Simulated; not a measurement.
# Bismuthene bilayer (AB) in a perpendicular field

Aim: how the bismuthene bilayer (AB) screens a field along its normal, and what the field does to its bands. A positive field points along +c.

Main program and level: unnamed code; plane-wave DFT, PBE-D3(BJ), built-in PAW, in the first sound run; inputs show where later runs differ.

Most raw output is cut from this account.

### 1. Set-up

The cell holds 4 atoms: 4 Bi. Its edges and angles: a = 4.340 Å, b = 4.340 Å, c = 43.980 Å, α = 90.0°, β = 90.0°, γ = 120.0°. Regions: layer 1: bismuthene, 2 atoms (2 Bi); layer 2: bismuthene, 2 atoms (2 Bi). Vacuum lies along c.

### 2. Relaxing the slab

The starting cell is a guess, so the in-plane lattice and the atoms are relaxed first, with the slab cut off from its images along the normal.

input.yaml

```yaml
crystal:
  lattice:
    - [4.34, 0.0, 0.0]
    - [-2.17, 3.7585502524, 0.0]
    - [0.0, 0.0, 43.9800000012]
  atoms:
    - { symbol: Bi, position: [0.6666666667, 0.3333333333, 0.4263301501] }
    - { symbol: Bi, position: [0.3333333333, 0.6666666667, 0.465893588] }
    - { symbol: Bi, position: [0.0, 0.0, 0.534106412] }
    - { symbol: Bi, position: [0.6666666667, 0.3333333333, 0.5736698499] }
  periodic: [true, true, false]
kpoints:
  mp_grid: { grid: [12, 12, 1] }
hamiltonian:
  xc: pbe
  dispersion: d3bj
scf:
  occupations: { method: fermi_dirac, width: 0.05 }
  convergence: { dr2_threshold: 1.0e-09 }
relax:
  f_tol: 0.004
  max_steps: 90
  cell: {}
output:
  write_potential: true
  write_density: true
  volumetric_format: npy
```

On the command line:

```
$ dft run input.yaml --threads 4 --pin off --max-ram 6144MiB --backend cpu --events-out ev --progress --plain --runs-dir out
```

Run time: 26 s. Hardware: 4 threads of AMD EPYC 9R45, shared host; peak memory 1.4 GiB.

Step by step:

| step | energy less that of the first step (eV) | largest force component (eV/Å) | volume (Å³) |
| --- | --- | --- | --- |
| 1 | 0.0000 | 0.2062 | 717.41 |
| 2 | -0.0527 | 0.2200 | 717.00 |
| 3 | -0.0493 | 0.1426 | 721.37 |
| 4 | -0.0684 | 0.0223 | 724.49 |
| 5 | -0.0639 | 0.1285 | 743.35 |
| 6 | -0.0709 | 0.0105 | 732.20 |
| 7 | -0.0709 | 0.0015 | 733.77 |
| 8* | -0.0715 | 0.0015 | 733.77 |

Relaxation steps marked * repeat the geometry before them on a plane-wave basis chosen anew for their cell, so energy and pressure can jump there. Relaxation steps 3, 5 were tried and not accepted.

The run keeps the 12 symmetry operations that it works with, so distortions that break them were not tested.

```csv
cell as run,before,after,change
a (Å),4.340,4.389,+1.1 %
b (Å),4.340,4.389,+1.1 %
```

The atoms that moved most (Å, along periodic axes as changes of fractional coordinates times the final cell, across vacuum about the mean position):

```
atom     dx     dy      dz  length
 Bi1  0.000  0.000   0.297   0.297
 Bi4  0.000  0.000  -0.297   0.297
 Bi3  0.000  0.000  -0.248   0.248
 Bi2  0.000  0.000   0.248   0.248
```

Final coordinates:

```xyz
4
Lattice="4.3892 0.0000 0.0000 -2.1946 3.8012 0.0000 0.0000 0.0000 43.9800" Properties=species:S:1:pos:R:3
Bi    2.1946    1.2671   19.0467
Bi    0.0000    2.5341   20.7375
Bi    0.0000    0.0000   23.2425
Bi    2.1946    1.2671   24.9333
```

This step gave:

```
energy at zero smearing : -49587.1726 eV
```

The lattice constant a goes from 4.340 to 4.389 Å.

### 3. Atoms held, field 0

A sawtooth potential applies the field, turning back in the middle of the vacuum. With the dipole correction the typed value is the field outside the slab. The induced dipole is small, so the SCF threshold is tight.

The cell differs from the one that the last finished run ended in (c 43.980 → 23.887 Å).

input.yaml

```yaml
crystal:
  lattice:
    - [4.3892253879, 0.0, 0.0]
    - [-2.194612694, 3.8011806889, 0.0]
    - [0.0, 0.0, 23.8866967473]
  atoms:
    - { symbol: Bi, position: [0.6666666667, 0.3333333333, 0.3767787608] }
    - { symbol: Bi, position: [0.3333333333, 0.6666666667, 0.447566461] }
    - { symbol: Bi, position: [0.0, 0.0, 0.552433539] }
    - { symbol: Bi, position: [0.6666666667, 0.3333333333, 0.6232212392] }
kpoints:
  mp_grid: { grid: [12, 12, 1] }
  band_path:
    path: [[0, 0, 0], [0.5, 0, 0], [0.33333333, 0.33333333, 0], [0, 0, 0]]
    npoints: 16
hamiltonian:
  xc: pbe
  dispersion: d3bj
scf:
  occupations: { method: fermi_dirac, width: 0.02585 }
  convergence: { dr2_threshold: 1.0e-10 }
efield:
  axis: 3
  dipole_correction: true
  ramp_position: 0.97
  ramp_width: 0.06
  amplitude: 0
output:
  dos: { projected: true, e_range: [-6, 5] }
  bader: true
  write_potential: true
  write_density: true
  volumetric_format: npy
  elf: true
```

Wall time 9.5 s (4 threads); peak memory 0.98 GiB.

This step gave:

| Property | Result |
| --- | --- |
| energy at zero smearing | -49587.1742 eV |
| work function, upper face | 3.905 eV |
| dipole along the normal | 1.08e-5 e·Å |

Running mean over a fixed 2.5 Å (it still follows the layers) of the planar mean; the ramp of the sawtooth is left out. Table of electron's electrostatic potential energy less the Fermi level by z:

```
z (Å)  electron's electrostatic potential energy less the Fermi level (eV)
    3                                                                 3.90
    4                                                                 3.90
    5                                                                 3.90
    6                                                                 3.83
    7                                                                 2.99
    8                                                                -1.74
    9                                                                -5.56
   10                                                                -8.27
   11                                                                -4.92
   12                                                                -4.44
   13                                                                -5.15
   14                                                                -8.38
   15                                                                -5.12
   16                                                                -1.12
   17                                                                 3.21
   18                                                                 3.85
   19                                                                 3.90
   20                                                                 3.90
```

The density of states has structure finer than the step of the table below, so its rows give means over 0.25 eV, whole bins alone (the curve runs from -6 to 1.99 eV). Peaks (eV: height): -3.020: 7.93, -1.890: 5.76, -1.260: 5.77, 0.860: 6.91, 1.420: 10.7, 1.720: 7.79, 1.880: 5.45.

The density of states by energy, zero at the Fermi level; means over each step:

```
energy (eV)  density of states (states/eV a cell)
      -4.50                                     0
      -4.25                                 0.524
      -4.00                                  3.04
      -3.75                                  2.07
      -3.50                                  1.62
      -3.25                                  1.39
      -3.00                                  3.39
      -2.75                                  4.07
      -2.50                                  4.27
      -2.25                                  4.52
      -2.00                                  3.80
      -1.75                                  4.69
      -1.50                                  3.63
      -1.25                                  4.31
      -1.00                                  3.26
      -0.75                                  1.75
      -0.50                                  1.18
      -0.25                                 0.644
       0.00                                 0.292
       0.25                                 0.164
       0.50                                  1.32
       0.75                                  2.72
       1.00                                  3.73
       1.25                                  3.06
       1.50                                  5.41
       1.75                                  5.38
```

Projected DOS per atom over height of the atomic layer and energy from the Fermi level. Layers: Bi Bi Bi Bi from below.

Ten even steps from '0' (0.00 states/eV) to '9' (1.47 states/eV), each cell a mean:
```
9559
9669
6446
5335
1001
0000
1111
3223
7447
7557
8668
6666
7777
5665
1331
2442
3553
0000
0000
0000
0000
0000
```
Columns: height of the atomic layer (Å) from 9 to 14.9 (not evenly spaced); rows upwards: energy from the Fermi level (eV) from -5.96 to 1.96.

Electronic bands along the path, in eV, zero at the Fermi level:

| point | band 27 | band 28 | band 29 | band 30 | band 31 | band 32 | band 33 | band 34 |
| --- | --- | --- | --- | --- | --- | --- | --- | --- |
| Γ | -0.74 | -0.49 | -0.41 | -0.41 | -0.11 | 1.61 | 1.61 | 1.82 |
| halfway | -1.72 | -1.60 | -1.05 | -0.89 | 0.49 | 1.49 | 2.06 | 2.48 |
| M | -2.58 | -2.31 | -1.56 | -1.38 | 0.57 | 1.19 | 2.03 | 2.18 |
| halfway | -2.83 | -2.70 | -1.82 | -1.34 | 0.85 | 1.60 | 1.69 | 2.85 |
| K | -3.00 | -2.18 | -2.18 | -1.77 | 1.13 | 1.13 | 1.96 | 3.62 |
| halfway | -2.18 | -2.06 | -1.37 | -0.57 | 0.89 | 1.56 | 1.96 | 2.31 |
| Γ | -0.74 | -0.49 | -0.41 | -0.41 | -0.11 | 1.61 | 1.61 | 1.82 |

ELF in the ca plane at fractional y = 0.333, with atoms of Bi within 0.2 Å of it. It is the smooth field of the valence electrons, not physical close to the nuclei.

Ten even steps from '0' (0.00) to '9' (0.67), each cell a mean:
```
00000001357877666665321134566666787642100000
00000013579876655554210113565556789874210000
00000024699874235553200012455423579986310000
00000124799862214543100012455321378996310000
00000124799863125553200012455311479986310000
00000013689876455554210012455545679975210000
00000002468877665664321123566566788753100000
00000000134666666665432235566666665421000000
00000000001223445555543355555543321100000000
00000000000001234555653356555432100000000000
00000000000112245555543355555432110000000000
00000000013455556655532345566655543210000000
```
Columns run along c (16.0 Å, from fractional 0.16 to 0.83 of the cell), rows up along a (4.4 Å). Atoms in or near the plane, at fractional coordinates: Bi at (0.38, 0.67), Bi at (0.62, 0.67).

Electrostatic potential energy in the ca plane at fractional y = 0.333, with atoms of Bi within 0.2 Å of it. With pseudopotentials it is smooth inside the atoms' cores, unlike the true potential.

Ten even steps from '0' (-74 eV) to '9' (5 eV), each cell a mean:
```
99999999999998889999999999999888999999999999
99999999999986457899999999998655789999999999
99999999999861004899999999997200379999999999
99999999999840002799999999986000169999999999
99999999999850003799999999986100179999999999
99999999999974226899999999998522589999999999
99999999999998778999999999999877899999999999
99999999999999999999999999999999999999999999
99999999999999999999999999999999999999999999
99999999999999999998999999899999999999999999
99999999999999999999999999999999999999999999
99999999999999999999999999999999999999999999
```
Columns run along c (16.0 Å, from fractional 0.16 to 0.83 of the cell; values clipped at the 3rd and 97th percentile), rows up along a (4.4 Å). Atoms in or near the plane, at fractional coordinates: Bi at (0.38, 0.67), Bi at (0.62, 0.67).

Valence density in the ca plane at fractional y = 0.333, with atoms of Bi within 0.2 Å of it. It is the smooth field of the valence electrons, not physical close to the nuclei.

Values in e/Å³, 7 rows by 16 columns, each cell a mean:
```
0.0 0.0 0.0 0.0 0.3 0.7 0.2 0.1 0.1 0.1 0.4 0.6 0.1 0.0 0.0 0.0
0.0 0.0 0.0 0.1 1.4 4.4 0.5 0.0 0.0 0.1 1.8 4.1 0.4 0.0 0.0 0.0
0.0 0.0 0.0 0.1 1.9 5.7 0.6 0.0 0.0 0.1 2.3 5.4 0.4 0.0 0.0 0.0
0.0 0.0 0.0 0.0 0.5 1.5 0.3 0.1 0.0 0.1 0.7 1.5 0.2 0.0 0.0 0.0
0.0 0.0 0.0 0.0 0.1 0.2 0.2 0.1 0.1 0.2 0.2 0.2 0.0 0.0 0.0 0.0
0.0 0.0 0.0 0.0 0.0 0.1 0.2 0.2 0.1 0.2 0.1 0.1 0.0 0.0 0.0 0.0
0.0 0.0 0.0 0.0 0.0 0.1 0.2 0.2 0.1 0.2 0.2 0.1 0.0 0.0 0.0 0.0
```
Columns run along c (16.0 Å, from fractional 0.16 to 0.83 of the cell), rows up along a (4.4 Å). Atoms in or near the plane, at fractional coordinates: Bi at (0.38, 0.67), Bi at (0.62, 0.67).

The work function of the upper face is 3.90 eV.

### 4. Single point, field 0.1 V/Å

input.yaml, as its differences from that of step 3:

```diff
@@ -26,6 +26,4 @@
   ramp_width: 0.06
-  amplitude: 0
+  amplitude: 0.1
 output:
-  dos: { projected: true, e_range: [-6, 5] }
-  bader: true
   write_potential: true
@@ -33,2 +31 @@
   volumetric_format: npy
-  elf: true
```

Run time: 4.7 s. Hardware: 4 threads; peak memory 0.9 GiB.

The dipole is 0.0815 e·Å.

### 5. Atoms held, field -0.1 V/Å

input.yaml, as its differences from that of step 4:

```diff
@@ -26,3 +26,3 @@
   ramp_width: 0.06
-  amplitude: 0.1
+  amplitude: -0.1
 output:
```

Run time: 4.8 s. Hardware: 4 threads; peak memory 0.89 GiB; 18 s of CPU time.

The dipole is -0.0815 e·Å.

### 6. Atoms held, field 0.2 V/Å

input.yaml, as its differences from that of step 5:

```diff
@@ -26,3 +26,3 @@
   ramp_width: 0.06
-  amplitude: -0.1
+  amplitude: 0.2
 output:
```

It took 5.5 s on 4 threads; peak memory 0.9 GiB; 19 s of CPU time.

The dipole is 0.163 e·Å.

### 7. Single point, field -0.2 V/Å

input.yaml, as its differences from that of step 6:

```diff
@@ -26,3 +26,3 @@
   ramp_width: 0.06
-  amplitude: 0.2
+  amplitude: -0.2
 output:
```

It took 4.9 s on 4 threads; peak memory 0.9 GiB.

The dipole is -0.163 e·Å.

### 8. Atoms held, field 0.35 V/Å

input.yaml, as its differences from that of step 7:

```diff
@@ -26,4 +26,6 @@
   ramp_width: 0.06
-  amplitude: -0.2
+  amplitude: 0.35
 output:
+  dos: { projected: true, e_range: [-6, 5] }
+  bader: true
   write_potential: true
@@ -31 +33,2 @@
   volumetric_format: npy
+  elf: true
```

The job ended after 9.4 s (4 threads; peak memory 0.98 GiB).

The dipole is 0.286 e·Å.

### 9. Response, atoms held

This step: plane-wave DFT, PBE-D3(BJ), built-in PAW; response to a field along the normal, atoms held.

The dipoles give the slope, and the difference of two potentials shows where the field is screened.

This step gave:

| Item | Value |
| --- | --- |
| equivalent conductor thickness p/(ε₀AE) | 8.835 Å |
| distance between the outer atoms | 5.887 Å |

The dipole of the cell by applied field:

```csv
applied field (V/Å),dipole of the cell (e·Å)
-0.200,-0.163
-0.100,-0.0815
0.000,1.1e-5
0.100,0.0815
0.200,0.163
0.350,0.286
```

Local field over the applied field, running mean. From the potentials at -0.1 and 0.1 V/Å; running mean over 2.5 Å. Table of local field over applied field by z:

z (Å), local field over applied field and a bar from the least value:
```
        5      0.983 ##############################
        6      0.914 ############################
        7      0.685 #####################
        8      0.342 ###########
        9      0.070 ##
       10     -0.008 
       11      0.020 #
       12      0.048 ##
       13      0.016 #
       14     -0.006 
       15      0.092 ###
       16      0.381 ############
       17      0.720 ######################
       18      0.927 ############################
       19      0.986 ##############################
```

Electrons, planar mean, per unit field. The induced electron density by z:

z (Å), induced electron density (e/Å³ per V/Å) and a bar from the least value:
```
      4.5    0.00003 ###############
      5.0    0.00008 ################
      5.5    0.00020 ################
      6.0    0.00045 #################
      6.5    0.00095 ####################
      7.0    0.00186 #########################
      7.5    0.00293 ##############################
      8.0    0.00276 #############################
      8.5    0.00115 #####################
      9.0    0.00064 ##################
      9.5    0.00027 #################
     10.0    0.00020 ################
     10.5   -0.00048 #############
     11.0   -0.00058 ############
     11.5   -0.00037 #############
     12.0    0.00006 ################
     12.5    0.00040 #################
     13.0    0.00063 ##################
     13.5    0.00035 #################
     14.0   -0.00032 ##############
     14.5   -0.00024 ##############
     15.0   -0.00078 ###########
     15.5   -0.00142 ########
     16.0   -0.00301 
     16.5   -0.00272 #
     17.0   -0.00162 #######
     17.5   -0.00081 ###########
     18.0   -0.00037 #############
     18.5   -0.00016 ##############
     19.0   -0.00007 ###############
     19.5   -0.00003 ###############
```

By hand: between -0.1 and 0.1 V/Å the dipole changes by 0.1629 e·Å, a slope of 0.8146 e·Å²/V. A perfect conductor of thickness t has p = ε₀AEt, so t = 180.95 × 0.8146 / 16.684 = 8.84 Å (e/ε₀ = 180.95 V·Å, A in Å²).

The induced dipole is that of a conductor 8.84 Å thick.

### 10. Relaxing in the field, field 0.1 V/Å

This step: plane-wave DFT, PBE-D3(BJ), built-in PAW.

Now the atoms may follow the field. A weak field makes forces of meV/Å to tens of meV/Å, so the force tolerance is set well below the usual one.

input.yaml, the sections that differ from step 8:

```yaml
kpoints:
  mp_grid: { grid: [12, 12, 1] }
efield:
  axis: 3
  dipole_correction: true
  ramp_position: 0.97
  ramp_width: 0.06
  amplitude: 0.1
relax:
  f_tol: 0.001
  max_steps: 60
output:
  write_potential: true
  write_density: true
  volumetric_format: npy
# crystal, hamiltonian, scf: as in step 8
```

Run time: 6.9 s. Hardware: 4 threads; peak memory 0.82 GiB; 26 s of CPU time.

Hardly anything moved in the relaxation; the energy changed by under 0.2 meV an atom.

This step gave:

| Property | Result |
| --- | --- |
| energy at zero smearing | -49587.1783 eV |
| dipole along the normal | 0.08151 e·Å |

The relaxation took 4 steps and lowered the energy by 2.6e-6 eV; the largest force on the free atoms ends at 2.6e-4 eV/Å.

The dipole is 0.0815 e·Å.

### 11. Field on, atoms free, field -0.1 V/Å

The opposite sign, again from the field-free geometry; the difference of the two cancels what relaxes without a field.

input.yaml, as its differences from that of step 10:

```diff
@@ -23,3 +23,3 @@
   ramp_width: 0.06
-  amplitude: 0.1
+  amplitude: -0.1
 relax:
```

Run time: 6.9 s. Hardware: 4 threads; peak memory 0.79 GiB.

Hardly anything moved in the relaxation; the energy changed by under 0.2 meV an atom.

Numbers from this step:

```
dipole along the normal : -0.08151 e·Å
```

The relaxation took 4 steps and lowered the energy by 2.6e-6 eV; the largest force on the free atoms ends at 2.6e-4 eV/Å.

The dipole is -0.0815 e·Å.

(Continued in part 2 of 2.)

[Logs are printed without paths, hosts, clocks, repeated set-up lines and the standing remarks that a program may print on its own settings, such as how far it seeks lower states.]

[Hosts, paths, dates, database ids (printed as entryN), source tags and the programs' standing remarks are cut or masked in the printed files.]

[Maps of the electrostatic potential energy from the program leave out the sawtooth potential of an applied field or a dipole correction, so their vacuum need not be flat; planar profiles and work functions include it.]
